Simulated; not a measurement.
**MgO (001) on TaN(001): work function and capacitance**

How does MgO (001) on TaN(001) act as a gate dielectric or work-function layer?

Main program and level: unnamed code; plane-wave DFT, PBE, built-in PAW, in the first sound run; inputs show where later runs differ.

This is a report of a sequence of runs, with most program output left out.

## 1. Starting point

The cell holds 8 atoms: 4 Ta and 4 N. Its edges and angles: a = 2.977 Å, b = 2.977 Å, c = 24.670 Å, α = 90.0°, β = 90.0°, γ = 90.0°. Vacuum lies along c.

Structure file:

```xyz
8
Lattice="2.9769 0.0000 0.0000 0.0000 2.9769 0.0000 0.0000 0.0000 24.6703" Properties=species:S:1:pos:R:3
Ta    1.4885    1.4885    9.0000
N     0.0000    0.0000    9.0000
Ta    0.0000    0.0000   11.2234
N     1.4885    1.4885   11.2234
Ta    1.4885    1.4885   13.4469
N     0.0000    0.0000   13.4469
Ta    0.0000    0.0000   15.6703
N     1.4885    1.4885   15.6703
```

## 2. The bare metal

The metal alone, strained to the film's lattice, gives the work function from which the change is counted. The dipole correction removes the false field that a one-sided slab makes across the periodic vacuum, so each face gets a flat vacuum level of its own.

File input.yaml:

```yaml
crystal:
  lattice:
    - [2.97691955, 0.0, 0.0]
    - [0.0, 2.97691955, 0.0]
    - [0.0, 0.0, 24.6703265459]
  atoms:
    - { symbol: Ta, position: [0.5, 0.5, 0.3648107366] }
    - { symbol: "N", position: [0.0, 0.0, 0.3648107366] }
    - { symbol: Ta, position: [0.0, 0.0, 0.4549369122] }
    - { symbol: "N", position: [0.5, 0.5, 0.4549369122] }
    - { symbol: Ta, position: [0.5, 0.5, 0.5450630878] }
    - { symbol: "N", position: [0.0, 0.0, 0.5450630878] }
    - { symbol: Ta, position: [0.0, 0.0, 0.6351892634] }
    - { symbol: "N", position: [0.5, 0.5, 0.6351892634] }
kpoints:
  mp_grid: { grid: [12, 12, 1] }
hamiltonian:
  xc: pbe
scf:
  occupations: { method: fermi_dirac, width: 0.1 }
  convergence: { dr2_threshold: 1.0e-09 }
efield:
  axis: 3
  dipole_correction: true
  ramp_position: 0.97
  ramp_width: 0.06
relax:
  f_tol: 0.01
  max_steps: 90
  constraints: [{ sites: [0, 1, 2, 3] }]
output:
  write_potential: true
  write_density: true
  volumetric_format: npy
```

On the command line:

```
$ dft run input.yaml --threads 4 --pin off --max-ram 8192MiB --backend cpu --events-out ev --progress --plain --runs-dir out
```

Elapsed: 3.8 min, on 4 threads of Intel Xeon at 2.50GHz (Skylake/Cascade Lake), shared host; peak memory 0.64 GiB.

The steps of the relaxation:

```
step  energy less that of the first step (eV)  largest force component (eV/Å)
   1                                   0.0000                          1.6628
   2                                  -0.4022                          1.2204
   3                                  -0.5085                          1.6117
   4                                  -0.5851                          0.1633
   5                                  -0.5922                          0.0980
   6                                  -0.5952                          0.1117
   7                                  -0.6045                          0.1765
   8                                  -0.7620                          1.4227
   9                                  -1.0570                          1.2729
  10                                  -1.1736                          0.5922
  11                                  -1.1705                          0.4781
  12                                  -1.1974                          0.0829
  13                                  -1.1975                          0.0601
  14                                  -1.1977                          0.0013
```

Relaxation step 11 was tried and not accepted.

The run keeps the 8 symmetry operations that it works with, so distortions that break them were not tested.

The atoms that moved most (Å):

```
atom     dx     dy      dz  length
  N8  0.000  0.000   1.173   1.173
 Ta7  0.000  0.000   0.788   0.788
 Ta5  0.000  0.000   0.748   0.748
  N6  0.000  0.000  -0.025   0.025
```

This step gave:

* energy at zero smearing: -41270.6662 eV
* work function, upper face: 3.546 eV
* work function, lower face: 3.620 eV
* dipole along the normal: 0.003644 e·Å
* step between the vacuum levels: -0.07440 eV

Running mean over 2.223 and then 2.105 Å of the planar mean; the ramp of the sawtooth is left out. Electron's electrostatic potential energy less the Fermi level against z:

z (Å), electron's electrostatic potential energy less the Fermi level (eV) and a bar from the least value:
```
      3.5        3.6 ##############################
      4.0        3.6 ##############################
      4.5        3.6 ##############################
      5.0        3.6 ##############################
      5.5        3.5 ##############################
      6.0        3.2 #############################
      6.5        2.4 ############################
      7.0        0.4 #########################
      7.5       -2.9 ###################
      8.0       -6.7 #############
      8.5      -10.4 #######
      9.0      -13.0 ##
      9.5      -14.2 #
     10.0      -14.5 
     10.5      -14.4 
     11.0      -13.9 #
     11.5      -12.7 ###
     12.0      -11.2 #####
     12.5      -10.3 #######
     13.0      -10.3 #######
     13.5      -10.9 ######
     14.0      -11.6 #####
     14.5      -11.9 ####
     15.0      -11.8 ####
     15.5      -12.0 ####
     16.0      -12.3 ####
     16.5      -12.0 ####
     17.0      -10.2 #######
     17.5       -6.8 #############
     18.0       -3.0 ###################
     18.5        0.3 #########################
     19.0        2.4 ############################
     19.5        3.3 #############################
     20.0        3.5 ##############################
     20.5        3.5 ##############################
     21.0        3.5 ##############################
     21.5        3.5 ##############################
```

The relaxation took 14 steps and lowered the energy by 1.2 eV; the largest force on the free atoms ends at 0.0013 eV/Å.

The work function of the upper face is 3.55 eV.

## 3. Film on the metal, relaxed, 10 atoms, units 1

System of this step: 1 unit of MgO (001) on TaN(001). The cell holds 10 atoms: 4 Ta, 4 N, 1 Mg and 1 O. Its edges and angles: a = 2.977 Å, b = 2.977 Å, c = 27.148 Å, α = 90.0°, β = 90.0°, γ = 90.0°. Regions: metal, 8 atoms (4 Ta and 4 N); film, 2 atoms (1 Mg and 1 O). Vacuum lies along c.

The structure is relaxed first, because levels and dipoles at a surface follow the positions of the outer atoms.

input.yaml, the sections that differ from step 2:

```yaml
crystal:
  lattice:
    - [2.97691955, 0.0, 0.0]
    - [0.0, 2.97691955, 0.0]
    - [0.0, 0.0, 27.1483265459]
  atoms:
    - { symbol: Ta, position: [0.5, 0.5, 0.3315121462] }
    - { symbol: "N", position: [0.0, 0.0, 0.3315121462] }
    - { symbol: Ta, position: [0.0, 0.0, 0.413411934] }
    - { symbol: "N", position: [0.5, 0.5, 0.413411934] }
    - { symbol: Ta, position: [0.5, 0.5, 0.4953117217] }
    - { symbol: "N", position: [0.0, 0.0, 0.4953117217] }
    - { symbol: Ta, position: [0.0, 0.0, 0.5772115095] }
    - { symbol: "N", position: [0.5, 0.5, 0.5772115095] }
    - { symbol: Mg, position: [0.5, 0.5, 0.6684878538] }
    - { symbol: O, position: [0.0, 0.0, 0.6684878538] }
# kpoints, hamiltonian, scf, efield, relax, output: as in step 2
```

Run time: 5.3 min. Hardware: 4 threads; peak memory 0.77 GiB.

The steps of the relaxation:

```
step  energy less that of the first step (eV)  largest force component (eV/Å)
   1                                   0.0000                          1.9841
   2                                  -0.4783                          0.9912
   3                                  -0.5695                          1.6584
   4                                  -0.6679                          0.5698
   5                                  -0.7204                          0.3853
   6                                  -0.7940                          0.7609
   7                                  -0.9209                          1.2751
   8                                  -1.0290                          0.6940
   9                                  -1.0562                          0.3065
  10                                  -1.0703                          0.1325
  11                                  -1.0742                          0.1233
  12                                  -1.0761                          0.0882
  13                                  -1.0783                          0.0352
  14                                  -1.0785                          0.0199
  15                                  -1.0784                          0.0416
  16                                  -1.0785                          0.0034
```

Relaxation step 15 was tried and not accepted.

Forces are held to the 8 operations that the run works with; a distortion that breaks them can't arise in this run.

The atoms that moved most (Å):

```
atom     dx     dy      dz  length
  N8  0.000  0.000   1.153   1.153
 Mg9  0.000  0.000   0.830   0.830
 O10  0.000  0.000   0.829   0.829
 Ta7  0.000  0.000   0.782   0.782
 Ta5  0.000  0.000   0.751   0.751
  N6  0.000  0.000  -0.032   0.032
```

The relaxed structure:

```cif
data_structure
_symmetry_space_group_name_H-M 'P 1'
_symmetry_Int_Tables_number 1
_cell_length_a 2.9769
_cell_length_b 2.9769
_cell_length_c 27.1483
_cell_angle_alpha 90.000
_cell_angle_beta 90.000
_cell_angle_gamma 90.000
_cell_volume 240.59
loop_
_atom_site_label
_atom_site_type_symbol
_atom_site_fract_x
_atom_site_fract_y
_atom_site_fract_z
_atom_site_occupancy
Ta1 Ta 0.50000 0.50000 0.33151 1
N2 N 0.00000 0.00000 0.33151 1
Ta3 Ta 0.00000 0.00000 0.41341 1
N4 N 0.50000 0.50000 0.41341 1
Ta5 Ta 0.50000 0.50000 0.52299 1
N6 N 0.00000 0.00000 0.49414 1
Ta7 Ta 0.00000 0.00000 0.60603 1
N8 N 0.50000 0.50000 0.61969 1
Mg9 Mg 0.50000 0.50000 0.69907 1
O10 O 0.00000 0.00000 0.69903 1
```

This step gave:

| Quantity | Value |
| --- | --- |
| energy at zero smearing | -43764.4588 eV |
| work function, upper face | 1.918 eV |
| work function, lower face | 3.596 eV |
| dipole along the normal | 0.08217 e·Å |
| step between the vacuum levels | -1.678 eV |

Running mean over 2.223 and then 2.105 Å of the planar mean; the ramp of the sawtooth is left out. Electron's electrostatic potential energy less the Fermi level against z:

z (Å), electron's electrostatic potential energy less the Fermi level (eV) and a bar from the least value:
```
      3.5        3.6 ##############################
      4.0        3.6 ##############################
      4.5        3.6 ##############################
      5.0        3.5 ##############################
      5.5        3.4 ##############################
      6.0        3.2 #############################
      6.5        2.4 ############################
      7.0        0.4 #########################
      7.5       -2.9 ###################
      8.0       -6.7 #############
      8.5      -10.4 #######
      9.0      -13.0 ##
      9.5      -14.2 #
     10.0      -14.5 
     10.5      -14.4 
     11.0      -13.9 #
     11.5      -12.7 ###
     12.0      -11.2 #####
     12.5      -10.3 #######
     13.0      -10.3 #######
     13.5      -11.0 ######
     14.0      -11.7 #####
     14.5      -12.0 ####
     15.0      -12.0 ####
     15.5      -12.2 ####
     16.0      -12.6 ###
     16.5      -12.7 ###
     17.0      -12.0 ####
     17.5      -10.7 ######
     18.0       -9.3 #########
     18.5       -8.3 ##########
     19.0       -7.4 ############
     19.5       -5.8 ##############
     20.0       -3.7 ##################
     20.5       -1.4 ######################
     21.0        0.5 #########################
     21.5        1.5 ##########################
     22.0        1.8 ###########################
     22.5        1.9 ###########################
     23.0        1.9 ###########################
     23.5        1.9 ###########################
     24.0        1.9 ###########################
```

The relaxation took 16 steps and lowered the energy by 1.1 eV; the largest force on the free atoms ends at 0.0034 eV/Å.

The work function is now 1.92 eV, -1.63 eV from the bare metal.

## 4. Atoms held, 10 atoms, units 1, field 0.1 V/Å

A sawtooth potential applies the field, turning back in the middle of the vacuum. With the dipole correction the typed value is the field outside the slab. The induced dipole is small, so the SCF threshold is tight.

File input.yaml:

```yaml
crystal:
  lattice:
    - [2.97691955, 0.0, 0.0]
    - [0.0, 2.97691955, 0.0]
    - [0.0, 0.0, 27.1483265459]
  atoms:
    - { symbol: Ta, position: [0.5, 0.5, 0.3315121462] }
    - { symbol: "N", position: [0.0, 0.0, 0.3315121462] }
    - { symbol: Ta, position: [0.0, 0.0, 0.413411934] }
    - { symbol: "N", position: [0.5, 0.5, 0.413411934] }
    - { symbol: Ta, position: [0.5, 0.5, 0.5229874789] }
    - { symbol: "N", position: [0.0, 0.0, 0.4941386633] }
    - { symbol: Ta, position: [0.0, 0.0, 0.6060341994] }
    - { symbol: "N", position: [0.5, 0.5, 0.6196933479] }
    - { symbol: Mg, position: [0.5, 0.5, 0.6990663802] }
    - { symbol: O, position: [0.0, 0.0, 0.6990344027] }
kpoints:
  mp_grid: { grid: [12, 12, 1] }
hamiltonian:
  xc: pbe
scf:
  occupations: { method: fermi_dirac, width: 0.1 }
  convergence: { dr2_threshold: 1.0e-10 }
efield:
  axis: 3
  dipole_correction: true
  ramp_position: 0.97
  ramp_width: 0.06
  amplitude: 0.1
output:
  write_potential: true
  write_density: true
  volumetric_format: npy
```

Elapsed: 54 s, on 4 threads; peak memory 0.81 GiB.

This step gave:

```yaml
energy_at_zero_smearing: -43764.4710 eV
dipole_along_the_normal: 0.1523 e·Å
```

The dipole is 0.152 e·Å.

## 5. Atoms held, 10 atoms, units 1, field -0.1 V/Å

input.yaml, as its differences from that of step 4:

```diff
@@ -28,3 +28,3 @@
   ramp_width: 0.06
-  amplitude: 0.1
+  amplitude: -0.1
 output:
```

Elapsed: 61 s, on 4 threads; peak memory 0.81 GiB; 2.7 min of CPU time.

This step gave:

- energy at zero smearing: -43764.4539 eV
- dipole along the normal: 0.01067 e·Å

The dipole is 0.0107 e·Å.

(Continued in part 2 of 3.)

[Logs are printed without paths, hosts, clocks, repeated set-up lines and the standing remarks that a program may print on its own settings, such as how far it seeks lower states.]

[Hosts, paths, dates, database ids (printed as entryN), source tags and the programs' standing remarks are cut or masked in the printed files.]

[Maps of the electrostatic potential energy from the program leave out the sawtooth potential of an applied field or a dipole correction, so their vacuum need not be flat; planar profiles and work functions include it.]
